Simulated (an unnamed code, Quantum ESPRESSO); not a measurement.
# Tuning the work function of Au(111), part 3 of 9

Aim: how a monolayer of each of several elements shifts the work function of Au(111).

Quantum ESPRESSO 7.5; plane-wave DFT, PBE, GBRV ultrasoft pseudopotentials; geometry by the unnamed code with PAW datasets.

So far. Step 3 (Self-consistent run, clean face): The run needed 36 iterations to bring the estimated error under 1e-07 Ry; the largest force on any atom, held or free, is 0.49 eV/Å. Step 3 (Self-consistent run, clean face): Inside the slab this potential holds the local part of the pseudopotentials, which can be repulsive at the nuclei; only its value in the vacuum has a meaning of its own.

## (4) Projections on atomic orbitals, clean face

projwfc.x splits the states by atom and orbital; the spilling says how much the atomic basis misses.

clean.pdos.in

```
&projwfc
  prefix = 'clean.esm'
  outdir = './out'
  filpdos = 'clean.pdos'
  Emin = -13.276
  Emax = -1.276
  DeltaE = 0.1
  ngauss = 0
  degauss = 0.01
/
```

Launch:

```sh
$ OMP_NUM_THREADS=1 mpirun -n 4 projwfc.x -in clean.pdos.in > clean.pdos.out
```

Numbers of over 12 decimals in the logs are rounded to 6 here.

Log:

```text
[banner, memory and clock lines left out]
Program PROJWFC v.7.5 starts

          URL

     ./out/clean.esm.save/

     IMPORTANT: XC functional enforced from input :
     Exchange-correlation= PBE
                           (   1   4   3   4   0   0   0)
     Any further DFT definition will be discarded
     Please, verify this is what you really want

     Check: negative core charge=   -0.000006

     negative rho (up, down):  7.267E-05 0.000E+00

     Gaussian broadening (read from input): ngauss,degauss=   0    0.010000

     Calling projwave ....
     one sub-group per band group will be used

     linear algebra parallelized on   4 procs

  Problem Sizes
  natomwfc =           45
  nx       =           23
  nbnd     =           34
  nkstot   =           19
  npwx     =         1353
  nkb      =          125

     Atomic states used for projection
     (read from pseudopotential files):

     state #   1: atom   1 (Au ), wfc  1 (l=2 m= 1)
     state #   2: atom   1 (Au ), wfc  1 (l=2 m= 2)
     state #   3: atom   1 (Au ), wfc  1 (l=2 m= 3)
     state #   4: atom   1 (Au ), wfc  1 (l=2 m= 4)
     state #   5: atom   1 (Au ), wfc  1 (l=2 m= 5)
     state #   6: atom   1 (Au ), wfc  2 (l=0 m= 1)
     state #   7: atom   1 (Au ), wfc  3 (l=1 m= 1)
     state #   8: atom   1 (Au ), wfc  3 (l=1 m= 2)
     state #   9: atom   1 (Au ), wfc  3 (l=1 m= 3)
     state #  10: atom   2 (Au ), wfc  1 (l=2 m= 1)
     state #  11: atom   2 (Au ), wfc  1 (l=2 m= 2)
     state #  12: atom   2 (Au ), wfc  1 (l=2 m= 3)
     state #  13: atom   2 (Au ), wfc  1 (l=2 m= 4)
     state #  14: atom   2 (Au ), wfc  1 (l=2 m= 5)
     state #  15: atom   2 (Au ), wfc  2 (l=0 m= 1)
     state #  16: atom   2 (Au ), wfc  3 (l=1 m= 1)
     state #  17: atom   2 (Au ), wfc  3 (l=1 m= 2)
     state #  18: atom   2 (Au ), wfc  3 (l=1 m= 3)
     state #  19: atom   3 (Au ), wfc  1 (l=2 m= 1)
     state #  20: atom   3 (Au ), wfc  1 (l=2 m= 2)
     state #  21: atom   3 (Au ), wfc  1 (l=2 m= 3)
     state #  22: atom   3 (Au ), wfc  1 (l=2 m= 4)
     state #  23: atom   3 (Au ), wfc  1 (l=2 m= 5)
     state #  24: atom   3 (Au ), wfc  2 (l=0 m= 1)
     state #  25: atom   3 (Au ), wfc  3 (l=1 m= 1)
     state #  26: atom   3 (Au ), wfc  3 (l=1 m= 2)
     state #  27: atom   3 (Au ), wfc  3 (l=1 m= 3)
     state #  28: atom   4 (Au ), wfc  1 (l=2 m= 1)
     state #  29: atom   4 (Au ), wfc  1 (l=2 m= 2)
     state #  30: atom   4 (Au ), wfc  1 (l=2 m= 3)
     state #  31: atom   4 (Au ), wfc  1 (l=2 m= 4)
     state #  32: atom   4 (Au ), wfc  1 (l=2 m= 5)
     state #  33: atom   4 (Au ), wfc  2 (l=0 m= 1)
     state #  34: atom   4 (Au ), wfc  3 (l=1 m= 1)
     state #  35: atom   4 (Au ), wfc  3 (l=1 m= 2)
     state #  36: atom   4 (Au ), wfc  3 (l=1 m= 3)
     state #  37: atom   5 (Au ), wfc  1 (l=2 m= 1)
     state #  38: atom   5 (Au ), wfc  1 (l=2 m= 2)
     state #  39: atom   5 (Au ), wfc  1 (l=2 m= 3)
     state #  40: atom   5 (Au ), wfc  1 (l=2 m= 4)
     state #  41: atom   5 (Au ), wfc  1 (l=2 m= 5)
     state #  42: atom   5 (Au ), wfc  2 (l=0 m= 1)
     state #  43: atom   5 (Au ), wfc  3 (l=1 m= 1)
     state #  44: atom   5 (Au ), wfc  3 (l=1 m= 2)
     state #  45: atom   5 (Au ), wfc  3 (l=1 m= 3)

[... projections of each state ...]
Lowdin Charges:

     Atom #   1: total charge =  10.9775, s =  0.5142,
     Atom #   1: total charge =  10.9775, p =  0.8097, pz=  0.1713, px=  0.3192, py=  0.3192,
     Atom #   1: total charge =  10.9775, d =  9.6536, dz2=  1.9380, dxz=  1.9476, dyz=  1.9476, dx2-y2=  1.9102, dxy=  1.9102,
     Atom #   2: total charge =  10.9969, s =  0.4066,
     Atom #   2: total charge =  10.9969, p =  0.9545, pz=  0.3291, px=  0.3127, py=  0.3127,
     Atom #   2: total charge =  10.9969, d =  9.6358, dz2=  1.9031, dxz=  1.9466, dyz=  1.9466, dx2-y2=  1.9197, dxy=  1.9197,
     Atom #   3: total charge =  11.0029, s =  0.4059,
     Atom #   3: total charge =  11.0029, p =  0.9649, pz=  0.3175, px=  0.3237, py=  0.3237,
     Atom #   3: total charge =  11.0029, d =  9.6322, dz2=  1.9019, dxz=  1.9449, dyz=  1.9449, dx2-y2=  1.9202, dxy=  1.9202,
     Atom #   4: total charge =  10.9909, s =  0.4189,
     Atom #   4: total charge =  10.9909, p =  0.9320, pz=  0.3085, px=  0.3117, py=  0.3117,
     Atom #   4: total charge =  10.9909, d =  9.6400, dz2=  1.9051, dxz=  1.9530, dyz=  1.9530, dx2-y2=  1.9145, dxy=  1.9145,
     Atom #   5: total charge =  10.9859, s =  0.5271,
     Atom #   5: total charge =  10.9859, p =  0.8004, pz=  0.1614, px=  0.3195, py=  0.3195,
     Atom #   5: total charge =  10.9859, d =  9.6584, dz2=  1.9357, dxz=  1.9545, dyz=  1.9545, dx2-y2=  1.9068, dxy=  1.9068,
     Spilling Parameter:   0.0008

Note: The following floating-point exceptions are signalling: IEEE_DIVIDE_BY_ZERO IEEE_UNDERFLOW_FLAG IEEE_DENORMAL
Note: The following floating-point exceptions are signalling: IEEE_DIVIDE_BY_ZERO IEEE_UNDERFLOW_FLAG IEEE_DENORMAL
Note: The following floating-point exceptions are signalling: IEEE_DIVIDE_BY_ZERO IEEE_UNDERFLOW_FLAG IEEE_DENORMAL
Note: The following floating-point exceptions are signalling: IEEE_DIVIDE_BY_ZERO IEEE_UNDERFLOW_FLAG IEEE_DENORMAL
```

Numbers from this step:

```
spilling of the projection : 8.00e-4
```

Projected DOS an atom over height of the atomic layer and energy from the Fermi level. Columns are the atomic layers from the bottom up.

Ten even steps from '_' (0.07 states/eV) to '@' (3.30 states/eV), each cell a mean:
```
..__..__..
..______..
__________
____..____
..______..
__________
..__..__..
==========
%%##****@@
##++==**@@
%%==**++##
**++++**%%
%%==****%%
##%%####++
++**##**++
--====++::
--====**==
--**++==..
..====--__
__::....__
__________
__________
```
Columns: height of the atomic layer (Å) from -4.84 to 4.84; rows upwards: energy from the Fermi level (eV) from -8.00 to 1.50.

The atomic orbitals miss 0.1 % of the occupied states; for empty states the projections can miss much more.

## (5) Geometry from the unnamed code, Cl overlayer

Level of this step: plane-wave DFT, PBE, unnamed-code PAW (unnamed code).

System of this step: Au(111), 5 layers, one monolayer of Cl on fcc sites. The cell holds 6 atoms: 5 Au and 1 Cl. Its edges and angles: a = 2.885 Å, b = 2.885 Å, c = 28.422 Å, α = 90.0°, β = 90.0°, γ = 60.0°. It derives from Au. Vacuum lies along c.

input.yaml

```yaml
crystal:
  lattice:
    - [2.8849956672, 0.0, 0.0]
    - [1.4424978336, 2.4984795376, 0.0]
    - [0.0, 0.0, 28.4223563932]
  atoms:
    - { symbol: Au, position: [0.6666666667, 0.6666666667, 0.292023641] }
    - { symbol: Au, position: [0.0, 0.0, 0.3749016778] }
    - { symbol: Au, position: [0.3333333333, 0.3333333333, 0.4577797146] }
    - { symbol: Au, position: [0.6666666667, 0.6666666667, 0.5406577513] }
    - { symbol: Au, position: [0.0, 0.0, 0.6235357881] }
    - { symbol: Cl, position: [0.3333333333, 0.3333333333, 0.6833478591] }
kpoints:
  mp_grid: { grid: [12, 12, 1] }
hamiltonian:
  xc: pbe
scf:
  occupations: { method: fermi_dirac, width: 0.1 }
  convergence: { dr2_threshold: 1.0e-08 }
efield:
  axis: 3
  dipole_correction: true
  ramp_position: 0.97
  ramp_width: 0.04
relax:
  f_tol: 0.01
  constraints: [{ sites: [0, 1, 2] }]
output:
  write_potential: true
  write_density: true
  volumetric_format: npy
```

Launch:

```sh
$ dft run input.yaml --threads 4 --pin off --max-ram 8192MiB --backend cpu --events-out ev --progress --plain --runs-dir out
```

Log:

```text
[...]
Crystal: 6 atoms, lattice volume = 204.871 Å³
Basis set: ecut = 420 eV, 3995 PW (Γ), exchange–correlation on 40×40×384 points (8 copies of the dense FFT grid, shifted against one another)
Bands: 62, of which v1, the nominal top of the filled ones, is band 51 counted from 1 (50 counted from 0)
Symmetry: 6 space group operations
[...]
F+E_penalty+E_count = -66825.08592996 eV   max|allowed force component| = 5.681e-3 eV/Å
  atoms:
    - { symbol: Au, position: [0.666667, 0.666667, 0.292024] }
    - { symbol: Au, position: [0.0, 0.0, 0.374902] }
    - { symbol: Au, position: [0.333333, 0.333333, 0.457780] }
    - { symbol: Au, position: [0.666667, 0.666667, 0.544279] }
    - { symbol: Au, position: [0, 0, 0.629825] }
    - { symbol: Cl, position: [0.333333, 0.333333, 0.718832] }
[key lines of the parts left out:]
SCF converged after 6 iterations
Free energy (F): -66825.085930 eV
Fermi energy:    6.112597 eV
Dipole field:    D = -0.052019 V/Å  (p = -0.058895 e·Å, saw-weighted, corrected)
Work function:   Φ+ = 6.6706 eV   Φ− = 5.1921 eV
```

The job ended after 29 s (4 threads; peak memory 0.78 GiB; 1.9 min of CPU time).

The steps of the relaxation:

```csv
step,energy less that of the first step (eV),largest force component (eV/Å)
1,0.0000,4.4785
2,-0.7080,1.7789
3,-0.9353,0.7845
4,-1.0371,0.3509
5,-1.0866,0.1691
6,-1.1027,0.0294
7,-1.1032,0.0057
```

The atoms that moved most (Å):

```csv
atom,dx,dy,dz,length
Cl6,0.000,0.000,1.009,1.009
Au5,0.000,0.000,0.179,0.179
Au4,0.000,0.000,0.103,0.103
```

The relaxation lowers the energy by 184 meV an atom. Held were the atoms numbered 1, 2 and 3; the forces quoted are those on the free ones.

Numbers from this step:

```
free energy                     : -66825.0859 eV
energy at zero smearing         : -66825.0399 eV
smearing term TS                : 0.09203 eV
Fermi energy                    : 6.113 eV
work function of the upper face : 6.671 eV
work function of the lower face : 5.192 eV
dipole along the normal         : -0.05889 e·Å
```

[end of part 3 of 9]

[Logs are printed without paths, hosts, clocks, repeated set-up lines and the standing remarks that a program may print on its own settings, such as how far it seeks lower states.]

[Hosts, paths, dates, database ids (printed as entryN), source tags and the programs' standing remarks are cut or masked in the printed files.]

[Maps of the electrostatic potential energy from the unnamed code leave out the sawtooth potential of an applied field or a dipole correction, so their vacuum need not be flat; planar profiles and work functions include it.]
